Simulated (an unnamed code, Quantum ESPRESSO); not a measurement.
# Work function of Ir(100), 5 layers, one monolayer of C on top sites, part 3 of 6

How much energy does it take to lift an electron out of Ir(100), 5 layers, one monolayer of C on top sites, and how far do the settings matter?

Quantum ESPRESSO 7.5; plane-wave DFT, PBE, GBRV ultrasoft pseudopotentials; geometry and cross-check by the unnamed code with PAW datasets.

So far. Step 4 (Electrostatic potential): The vacuum is flat to 0.1 meV/Å, so its level is well defined. Inside the slab the curve depends on the local part of the pseudopotentials; only the vacuum level has a meaning of its own. Step 5 (Planar and running averages): Where the running mean is not flat inside, average.x's window, rounded to the grid, doesn't match the spacings there.

### Step 6. Valence density

plot_num = 0 writes the valence density.

Input file rho.in:

```
&inputpp
  prefix = 'scf'
  outdir = './out'
  filplot = 'rho.dat'
  plot_num = 0
/
```

The run is started by

```bash
$ OMP_NUM_THREADS=1 mpirun -n 4 pp.x -in rho.in > rho.out
```

The log of the run:

```text
[banner, memory and clock lines left out]
Program POST-PROC v.7.5 starts

          URL

     ./out/scf.save/

     IMPORTANT: XC functional enforced from input :
     Exchange-correlation= PBE
                           (   1   4   3   4   0   0   0)
     Any further DFT definition will be discarded
     Please, verify this is what you really want

     negative rho (up, down):  1.557E+00 0.000E+00

     Adding external electric field

     Computed dipole along edir(3) :
        Dipole               -0.1059 Ry au,         -0.2692 Debye
        Dipole field         -0.0010 Ry au,

        Potential amp.        0.0970 Ry
        Total length         48.4012 bohr

     Calling punch_plot, plot_num =   0
     Writing data to file  rho.dat
     Message from routine chdens:
     namelist plot not found or invalid, exiting
```

Read from the output:

```
electrons by integration : 79.00 e
```

The valence density, planar mean oscillates, so the rows of the table below give means over windows of 1 Å about each position, cut where the curve ends. Its maxima inside the range that stand out by 2 % of the span (Å: e/Å³): 8.0: 1.48, 8.6: 1.53, 10.0: 1.52, 10.4: 1.52, 11.9: 1.52, 12.3: 1.51, 13.8: 1.52, 14.3: 1.52, 15.9: 1.52, 16.3: 1.50. Its minima: 8.3: 1.36, 9.2: 0.501, 10.2: 1.37, 11.2: 0.504, 12.1: 1.37, 13.1: 0.484, 14.1: 1.37, 15.1: 0.394, 16.1: 1.35.

Mean over planes. Table of valence density, planar mean by z; means over each step:

| z (Å) | valence density, planar mean (e/Å³) |
| --- | --- |
| 4 | 3.3e-5 |
| 5 | 5.0e-4 |
| 6 | 0.00765 |
| 7 | 0.126 |
| 8 | 1.17 |
| 9 | 0.868 |
| 10 | 1.29 |
| 11 | 0.802 |
| 12 | 1.35 |
| 13 | 0.742 |
| 14 | 1.38 |
| 15 | 0.618 |
| 16 | 1.34 |
| 17 | 0.606 |
| 18 | 0.354 |
| 19 | 0.0673 |
| 20 | 0.00276 |
| 21 | 1.1e-4 |

Valence density in the ca plane at fractional y = 0.000, with atoms of Ir and C within 0.2 Å of it. It is the smooth field of the valence electrons, not physical close to the nuclei.

Ten steps, logarithmic in the rise over the least value, from '0' (-3.01 × 1e0 e/Å³) to '9' (5.31 × 1e0 e/Å³), each cell a mean:
```
88877889999887778899998888887777777777777777
88888888998888888889988888877777777777777777
88888888888888888888888888777777777777777777
88888888888888888888887777777777777777777777
88888888888888888888888777777777777777777777
88888888998888888889988888877777777777777777
88877889999887778899998888877777777777777777
98777889639887778896098888887777777777777777
```
Columns run along c (16.0 Å, from fractional 0.34 to 0.94 of the cell), rows up along a (2.7 Å). Atoms in or near the plane, at fractional coordinates: Ir at (0.46, 0.00), Ir at (0.60, 0.00), C at (0.67, 0.00).

The density integrates to 79.000 electrons, as the 79 of the input ask.

### Step 7. Projected density of states

projwfc.x splits the states by atom and orbital; the spilling says how much the atomic basis misses.

Input file pdos.in:

```
&projwfc
  prefix = 'scf'
  outdir = './out'
  filpdos = 'pdos'
  Emin = -2.47
  Emax = 9.53
  DeltaE = 0.1
  ngauss = 0
  degauss = 0.01
/
```

The run is started by

```bash
$ OMP_NUM_THREADS=1 mpirun -n 4 projwfc.x -in pdos.in > pdos.out
```

The log of the run:

```text
[banner, memory and clock lines left out]
Program PROJWFC v.7.5 starts

          URL

     ./out/scf.save/

     IMPORTANT: XC functional enforced from input :
     Exchange-correlation= PBE
                           (   1   4   3   4   0   0   0)
     Any further DFT definition will be discarded
     Please, verify this is what you really want

     negative rho (up, down):  1.557E+00 0.000E+00

     Adding external electric field

     Computed dipole along edir(3) :
        Dipole               -0.1059 Ry au,         -0.2692 Debye
        Dipole field         -0.0010 Ry au,

        Potential amp.        0.0970 Ry
        Total length         48.4012 bohr

     Gaussian broadening (read from input): ngauss,degauss=   0    0.010000

     Calling projwave ....
     one sub-group per band group will be used

     linear algebra parallelized on   4 procs

  Problem Sizes
  natomwfc =           64
  nx       =           32
  nbnd     =           48
  nkstot   =           52
  npwx     =         1446
  nkb      =          113

     Atomic states used for projection
     (read from pseudopotential files):

     state #   1: atom   1 (Ir ), wfc  1 (l=1 m= 1)
     state #   2: atom   1 (Ir ), wfc  1 (l=1 m= 2)
     state #   3: atom   1 (Ir ), wfc  1 (l=1 m= 3)
     state #   4: atom   1 (Ir ), wfc  2 (l=2 m= 1)
     state #   5: atom   1 (Ir ), wfc  2 (l=2 m= 2)
     state #   6: atom   1 (Ir ), wfc  2 (l=2 m= 3)
     state #   7: atom   1 (Ir ), wfc  2 (l=2 m= 4)
     state #   8: atom   1 (Ir ), wfc  2 (l=2 m= 5)
     state #   9: atom   1 (Ir ), wfc  3 (l=0 m= 1)
     state #  10: atom   1 (Ir ), wfc  4 (l=1 m= 1)
     state #  11: atom   1 (Ir ), wfc  4 (l=1 m= 2)
     state #  12: atom   1 (Ir ), wfc  4 (l=1 m= 3)
     state #  13: atom   2 (Ir ), wfc  1 (l=1 m= 1)
     state #  14: atom   2 (Ir ), wfc  1 (l=1 m= 2)
     state #  15: atom   2 (Ir ), wfc  1 (l=1 m= 3)
     state #  16: atom   2 (Ir ), wfc  2 (l=2 m= 1)
     state #  17: atom   2 (Ir ), wfc  2 (l=2 m= 2)
     state #  18: atom   2 (Ir ), wfc  2 (l=2 m= 3)
     state #  19: atom   2 (Ir ), wfc  2 (l=2 m= 4)
     state #  20: atom   2 (Ir ), wfc  2 (l=2 m= 5)
     state #  21: atom   2 (Ir ), wfc  3 (l=0 m= 1)
     state #  22: atom   2 (Ir ), wfc  4 (l=1 m= 1)
     state #  23: atom   2 (Ir ), wfc  4 (l=1 m= 2)
     state #  24: atom   2 (Ir ), wfc  4 (l=1 m= 3)
     state #  25: atom   3 (Ir ), wfc  1 (l=1 m= 1)
     state #  26: atom   3 (Ir ), wfc  1 (l=1 m= 2)
     state #  27: atom   3 (Ir ), wfc  1 (l=1 m= 3)
     state #  28: atom   3 (Ir ), wfc  2 (l=2 m= 1)
     state #  29: atom   3 (Ir ), wfc  2 (l=2 m= 2)
     state #  30: atom   3 (Ir ), wfc  2 (l=2 m= 3)
     state #  31: atom   3 (Ir ), wfc  2 (l=2 m= 4)
     state #  32: atom   3 (Ir ), wfc  2 (l=2 m= 5)
     state #  33: atom   3 (Ir ), wfc  3 (l=0 m= 1)
     state #  34: atom   3 (Ir ), wfc  4 (l=1 m= 1)
     state #  35: atom   3 (Ir ), wfc  4 (l=1 m= 2)
     state #  36: atom   3 (Ir ), wfc  4 (l=1 m= 3)
     state #  37: atom   4 (Ir ), wfc  1 (l=1 m= 1)
     state #  38: atom   4 (Ir ), wfc  1 (l=1 m= 2)
     state #  39: atom   4 (Ir ), wfc  1 (l=1 m= 3)
     state #  40: atom   4 (Ir ), wfc  2 (l=2 m= 1)
     state #  41: atom   4 (Ir ), wfc  2 (l=2 m= 2)
     state #  42: atom   4 (Ir ), wfc  2 (l=2 m= 3)
     state #  43: atom   4 (Ir ), wfc  2 (l=2 m= 4)
     state #  44: atom   4 (Ir ), wfc  2 (l=2 m= 5)
     state #  45: atom   4 (Ir ), wfc  3 (l=0 m= 1)
     state #  46: atom   4 (Ir ), wfc  4 (l=1 m= 1)
     state #  47: atom   4 (Ir ), wfc  4 (l=1 m= 2)
     state #  48: atom   4 (Ir ), wfc  4 (l=1 m= 3)
     state #  49: atom   5 (Ir ), wfc  1 (l=1 m= 1)
     state #  50: atom   5 (Ir ), wfc  1 (l=1 m= 2)
     state #  51: atom   5 (Ir ), wfc  1 (l=1 m= 3)
     state #  52: atom   5 (Ir ), wfc  2 (l=2 m= 1)
     state #  53: atom   5 (Ir ), wfc  2 (l=2 m= 2)
     state #  54: atom   5 (Ir ), wfc  2 (l=2 m= 3)
     state #  55: atom   5 (Ir ), wfc  2 (l=2 m= 4)
     state #  56: atom   5 (Ir ), wfc  2 (l=2 m= 5)
     state #  57: atom   5 (Ir ), wfc  3 (l=0 m= 1)
     state #  58: atom   5 (Ir ), wfc  4 (l=1 m= 1)
     state #  59: atom   5 (Ir ), wfc  4 (l=1 m= 2)
     state #  60: atom   5 (Ir ), wfc  4 (l=1 m= 3)
     state #  61: atom   6 (C  ), wfc  1 (l=0 m= 1)
     state #  62: atom   6 (C  ), wfc  2 (l=1 m= 1)
     state #  63: atom   6 (C  ), wfc  2 (l=1 m= 2)
     state #  64: atom   6 (C  ), wfc  2 (l=1 m= 3)

[... projections of each state ...]
Lowdin Charges:

     Atom #   1: total charge =  14.9792, s =  0.4216,
     Atom #   1: total charge =  14.9792, p =  6.8346, pz=  2.1968, px=  2.3189, py=  2.3189,
     Atom #   1: total charge =  14.9792, d =  7.7230, dz2=  1.6442, dxz=  1.5364, dyz=  1.5364, dx2-y2=  1.4919, dxy=  1.5143,
     Atom #   2: total charge =  14.9930, s =  0.3286,
     Atom #   2: total charge =  14.9930, p =  7.0375, pz=  2.3703, px=  2.3336, py=  2.3336,
     Atom #   2: total charge =  14.9930, d =  7.6269, dz2=  1.6358, dxz=  1.4449, dyz=  1.4449, dx2-y2=  1.4966, dxy=  1.6046,
     Atom #   3: total charge =  14.9815, s =  0.3240,
     Atom #   3: total charge =  14.9815, p =  7.0221, pz=  2.3423, px=  2.3399, py=  2.3399,
     Atom #   3: total charge =  14.9815, d =  7.6354, dz2=  1.6331, dxz=  1.4581, dyz=  1.4581, dx2-y2=  1.4743, dxy=  1.6118,
     Atom #   4: total charge =  15.0803, s =  0.3361,
     Atom #   4: total charge =  15.0803, p =  7.0337, pz=  2.3462, px=  2.3437, py=  2.3437,
     Atom #   4: total charge =  15.0803, d =  7.7105, dz2=  1.5976, dxz=  1.5021, dyz=  1.5021, dx2-y2=  1.4416, dxy=  1.6671,
     Atom #   5: total charge =  15.1171, s =  0.3903,
     Atom #   5: total charge =  15.1171, p =  7.0767, pz=  2.3836, px=  2.3466, py=  2.3466,
     Atom #   5: total charge =  15.1171, d =  7.6501, dz2=  1.3851, dxz=  1.5094, dyz=  1.5094, dx2-y2=  1.5159, dxy=  1.7302,
     Atom #   6: total charge =   3.7481, s =  1.5161,
     Atom #   6: total charge =   3.7481, p =  2.2320, pz=  1.0448, px=  0.5936, py=  0.5936,
     Atom #   6: total charge =   3.7481, d =  0.0000, dz2=  0.0000, dxz=  0.0000, dyz=  0.0000, dx2-y2=  0.0000, dxy=  0.0000,
     Spilling Parameter:   0.0013
```

This step gave:

```
spilling of the projection : 0.0013
```

Projected DOS an atom over height of the atomic layer and energy from the Fermi level. Columns are the atomic layers from the bottom up.

Values in states/eV, 22 rows by 6 columns, each cell a mean:
```
1.27 1.20 1.02 0.96 0.52 0.55
1.38 1.66 1.63 1.17 0.48 0.30
1.32 0.88 1.01 1.14 0.54 0.25
1.85 1.01 0.87 1.17 0.68 0.31
1.60 0.87 0.79 1.02 0.69 0.40
2.04 1.04 0.97 1.37 0.83 0.54
1.77 1.15 1.02 1.38 1.06 0.73
1.29 0.74 1.11 0.79 0.98 0.71
2.18 1.02 0.93 1.15 1.22 0.60
1.28 0.85 0.85 0.93 1.44 0.45
1.42 1.50 1.53 1.68 1.21 0.38
1.34 1.66 1.91 1.61 1.59 0.36
0.92 1.07 1.47 1.28 1.50 0.38
1.02 1.31 1.37 1.40 1.62 0.32
1.00 1.06 0.90 0.89 1.25 0.20
0.75 1.13 0.95 1.09 1.34 0.22
0.76 1.51 0.98 1.43 1.65 0.26
0.70 1.42 0.88 1.11 0.92 0.09
0.54 1.45 1.65 1.08 0.77 0.08
0.26 0.91 1.09 0.69 0.40 0.04
0.21 0.70 0.96 0.56 0.22 0.03
0.11 0.24 0.28 0.19 0.11 0.01
```
Columns: height of the atomic layer (Å) from 8.3 to 17.9 (not evenly spaced); rows upwards: energy from the Fermi level (eV) from -8.00 to 1.30.

The atomic orbitals miss 0.1 % of the occupied states; for empty states the projections can miss much more.

### Step 8. Self-consistent run: open boundaries by the effective screening medium

The effective screening medium with bc1 puts vacuum on both sides and removes the images along the normal. The slab must sit about z = 0, symmetry is kept, and the .esm1 file holds the planar potential.

Input file esm.in:

```
&control
  prefix = 'esm'
  outdir = './out'
  pseudo_dir = './pseudo'
  calculation = 'scf'
  tprnfor = .true.
/
&system
  ibrav = 0
  nat = 6
  ntyp = 2
  ecutwfc = 40
  ecutrho = 200
  occupations = 'smearing'
  smearing = 'mv'
  degauss = 0.02
  assume_isolated = 'esm'
  esm_bc = 'bc1'
/
&electrons
  conv_thr = 1e-07
  mixing_beta = 0.4
  electron_maxstep = 120
  mixing_mode = 'local-TF'
/
ATOMIC_SPECIES
  Ir  192.2170  ir_pbe_v1.2.uspp.F.UPF
  C   12.0110  c_pbe_v1.2.uspp.F.UPF
CELL_PARAMETERS angstrom
  2.71529003980000 0.00000000000000 0.00000000000000
  0.00000000000000 2.71529003980000 0.00000000000000
  0.00000000000000 0.00000000000000 26.68000000000000
ATOMIC_POSITIONS crystal
  Ir  0.000000000000 0.000000000000 -0.179224483509
  Ir  0.500000000000 0.500000000000 -0.107260465509
  Ir  0.000000000000 0.000000000000 -0.035296447509
  Ir  0.500000000000 0.500000000000 0.037235272170
  Ir  0.000000000000 0.000000000000 0.114146027258
  C   -0.000000000000 0.000000000000 0.179224483509
K_POINTS automatic
  10 10 1 0 0 0
```

The run is started by

```bash
$ OMP_NUM_THREADS=1 mpirun -n 4 pw.x -nk 4 -in esm.in > esm.out
```

The log of the run:

```text
[banner, memory and clock lines left out]
Program PWSCF v.7.5 starts
[citation notice left out]

[...]
Message from routine setup:
[...]
bravais-lattice index     =            0
     lattice parameter (alat)  =       5.1312  a.u.
     unit-cell volume          =    1327.4399 (a.u.)^3
     number of atoms/cell      =            6
     number of atomic types    =            2
     number of electrons       =        79.00
     number of Kohn-Sham states=           48
     kinetic-energy cutoff     =      40.0000  Ry
     charge density cutoff     =     200.0000  Ry
     scf convergence threshold =      1.0E-07
     mixing beta               =       0.4000
     number of iterations used =            8  local-TF  mixing
     Exchange-correlation= SLA  PW   PBE  PBE
                           (   1   4   3   4   0   0   0)

     Effective Screening Medium Method
     Boundary Conditions: Vacuum-Slab-Vacuum
     total charge in unit cell        =   0.0000
     grid points for fit at edges     =        4

[...]
PseudoPot. # 1 for Ir read from file:
     ./pseudo/ir_pbe_v1.2.uspp.F.UPF
     Pseudo is Ultrasoft + core correction, Zval = 15.0
     Generated by new atomic code, or converted to UPF format
     Using radial grid of  983 points,  7 beta functions with:
                l(1) =   0
                l(2) =   0
                l(3) =   1
                l(4) =   1
                l(5) =   1
                l(6) =   2
                l(7) =   2
     Q(r) pseudized with  8 coefficients,  rinner =    1.400   1.400   1.400
                                                       1.400   1.400

     PseudoPot. # 2 for C  read from file:
     ./pseudo/c_pbe_v1.2.uspp.F.UPF
     Pseudo is Ultrasoft + core correction, Zval =  4.0
     Generated by new atomic code, or converted to UPF format
     Using radial grid of  721 points,  4 beta functions with:
                l(1) =   0
                l(2) =   0
                l(3) =   1
                l(4) =   1
     Q(r) pseudized with  8 coefficients,  rinner =    1.100   1.100   1.100

     atomic species   valence    mass     pseudopotential
     Ir               15.00   192.21700     Ir( 1.00)
     C                 4.00    12.01100     C ( 1.00)

      8 Sym. Ops. (no inversion) found

[...]
number of k points=    21  Marzari-Vanderbilt smearing, width (Ry)=  0.0200
[...]
Dense  grid:    63583 G-vectors     FFT dimensions: (  24,  24, 240)

     Smooth grid:    45511 G-vectors     FFT dimensions: (  24,  24, 216)

     Initial potential from superposition of free atoms

     starting charge      76.4998, renormalised to      79.0000

     negative rho (up, down):  1.827E+00 0.000E+00
     Starting wfcs are   64 randomized atomic wfcs

     Self-consistent Calculation

     iteration #  1     ecut=    40.00 Ry     beta= 0.40
     Davidson diagonalization with overlap
     ethr =  1.00E-02,  avg # of iterations =  6.4

     negative rho (up, down):  1.729E+00 0.000E+00

     total energy              =    -918.54607632 Ry
     estimated scf accuracy    <     277.41816568 Ry

     iteration #  2     ecut=    40.00 Ry     beta= 0.40
[...]
negative rho (up, down):  1.585E+00 0.000E+00

[...]
total energy              =    -919.44302976 Ry
     estimated scf accuracy    <      22.26157169 Ry

     iteration #  3     ecut=    40.00 Ry     beta= 0.40
[...]
negative rho (up, down):  1.542E+00 0.000E+00

[...]
total energy              =    -919.60611893 Ry
     estimated scf accuracy    <       1.41846398 Ry

     iteration #  4     ecut=    40.00 Ry     beta= 0.40
[...]
negative rho (up, down):  1.549E+00 0.000E+00

[...]
total energy              =    -920.03910093 Ry
     estimated scf accuracy    <       1.66699486 Ry

     iteration #  5     ecut=    40.00 Ry     beta= 0.40
[...]
negative rho (up, down):  1.570E+00 0.000E+00

[...]
total energy              =    -919.74461972 Ry
     estimated scf accuracy    <       0.99277341 Ry

     iteration #  6     ecut=    40.00 Ry     beta= 0.40
[...]
negative rho (up, down):  1.556E+00 0.000E+00

[...]
total energy              =    -919.89305279 Ry
     estimated scf accuracy    <       1.29212800 Ry

[...]
iteration # 28     ecut=    40.00 Ry     beta= 0.40
[...]
negative rho (up, down):  1.558E+00 0.000E+00

[...]
total energy              =    -920.00104727 Ry
     estimated scf accuracy    <       0.00000051 Ry

     iteration # 29     ecut=    40.00 Ry     beta= 0.40
[...]
negative rho (up, down):  1.558E+00 0.000E+00

[...]
total energy              =    -920.00102364 Ry
     estimated scf accuracy    <       0.00000102 Ry

     iteration # 30     ecut=    40.00 Ry     beta= 0.40
[...]
negative rho (up, down):  1.558E+00 0.000E+00

[...]
total energy              =    -920.00101124 Ry
     estimated scf accuracy    <       0.00000018 Ry

     iteration # 31     ecut=    40.00 Ry     beta= 0.40
[...]
negative rho (up, down):  1.558E+00 0.000E+00

[...]
End of self-consistent calculation

          k = 0.0000 0.0000 0.0000 (  5709 PWs)   bands (ev):

   -56.1579 -56.0925 -55.7907 -55.7433 -55.7433 -55.5982 -55.5982 -55.4885
   -55.3762 -55.3762 -55.2731 -55.2731 -54.9502 -54.8903 -54.8903 -17.9047
   -16.4297 -14.8791 -13.7694 -13.3387 -13.1122 -13.0344 -12.3091 -11.5398
   -10.7140 -10.1414  -9.8176  -9.6435  -9.6435  -8.9744  -8.9744  -8.4633
    -8.0534  -7.9438  -7.9438  -7.5886  -7.0873  -6.4749  -6.4610  -6.4610
    -6.1048  -5.9966  -5.4984  -5.2011  -5.1553  -5.1553  -4.7115  -2.1030

          k = 0.0000 0.1000 0.0000 (  5669 PWs)   bands (ev):

   -56.1464 -56.0894 -55.8445 -55.7357 -55.7303 -55.6496 -55.5969 -55.4900
   -55.4083 -55.3721 -55.3100 -55.2721 -54.9475 -54.9278 -54.8876 -17.7752
   -16.1644 -14.6597 -13.5570 -13.1238 -12.9084 -12.8162 -12.1247 -11.3919
   -10.6278 -10.0280  -9.9389  -9.7447  -9.5663  -9.2985  -8.9872  -8.7856
    -8.3115  -8.1305  -7.5975  -7.4889  -7.1580  -6.9940  -6.9862  -6.4222
    -6.2504  -5.9357  -5.7944  -5.4232  -5.0463  -4.9971  -3.2468  -2.3621

[...]
the Fermi energy is    -6.2058 ev

!    total energy              =    -920.00100716 Ry
     estimated scf accuracy    <       0.00000009 Ry
     smearing contrib. (-TS)   =       0.00032841 Ry
     internal energy E=F+TS    =    -920.00133557 Ry

     The total energy is F=E-TS. E is the sum of the following terms:
     one-electron contribution =   19371.82151640 Ry
     hartree contribution      =   -9699.57487371 Ry
     xc contribution           =    -255.20510964 Ry
     ewald contribution        =  -10337.04286862 Ry

     convergence has been achieved in  31 iterations

     negative rho (up, down):  1.558E+00 0.000E+00

     Forces acting on atoms (cartesian axes, Ry/au):

     atom    1 type  1   force =     0.00000000    0.00000000    0.02085802
     atom    2 type  1   force =     0.00000000    0.00000000   -0.03250836
     atom    3 type  1   force =     0.00000000    0.00000000    0.01088926
     atom    4 type  1   force =     0.00000000    0.00000000    0.00175604
     atom    5 type  1   force =     0.00000000    0.00000000   -0.00300559
     atom    6 type  2   force =     0.00000000    0.00000000    0.00208427

     Total force =     0.040335     Total SCF correction =     0.002679

[...]
```

This step gave:

| Quantity | Value |
| --- | --- |
| free energy | -12517.2514 eV |
| Fermi energy | -6.206 eV |
| vacuum line at the lower end of the cell, over the Fermi level | 5.513 eV |
| vacuum line at the upper end of the cell, over the Fermi level | 6.899 eV |

The potential energy, planar mean oscillates, so the rows of the table below give means over windows of 1.94 Å about each position, cut where the curve ends. Its maxima inside the range that stand out by 2 % of the span (Å: eV): -3.8: -4.00, -1.9: -4.24, 0.0: -4.01, 2.0: -2.96, 4.1: -0.366. Its minima: -4.8: -22.4, -2.9: -23.0, -0.9: -22.9, 1.0: -22.8, 3.0: -22.7, 4.8: -8.00.

Electrostatic potential energy of an electron; zero at the Fermi level. Potential energy, planar mean against z; means over each step:

| z (Å) | potential energy, planar mean (eV) |
| --- | --- |
| -12.37 | 5.51 |
| -10.43 | 5.51 |
| -8.49 | 5.50 |
| -6.55 | 3.96 |
| -4.61 | -13.2 |
| -2.67 | -14.0 |
| -0.73 | -14.0 |
| 1.21 | -13.5 |
| 3.15 | -13.0 |
| 5.09 | -0.688 |
| 7.03 | 6.82 |
| 8.97 | 6.90 |
| 10.91 | 6.90 |
| 12.85 | 6.90 |

The vacuum levels are read from the outermost 0.7 Å of the cell on either side.

The run needed 31 iterations to bring the estimated error under 1e-07 Ry; the largest force on any atom, held or free, is 0.84 eV/Å.

The upper level is 6.899 eV against 6.895 eV from the periodic run.

[end of part 3 of 6]

[Logs are printed without paths, hosts, clocks, repeated set-up lines and the standing remarks that a program may print on its own settings, such as how far it seeks lower states.]

[Hosts, paths, dates, database ids (printed as entryN), source tags and the programs' standing remarks are cut or masked in the printed files.]

[Maps of the electrostatic potential energy from the unnamed code leave out the sawtooth potential of an applied field or a dipole correction, so their vacuum need not be flat; planar profiles and work functions include it.]
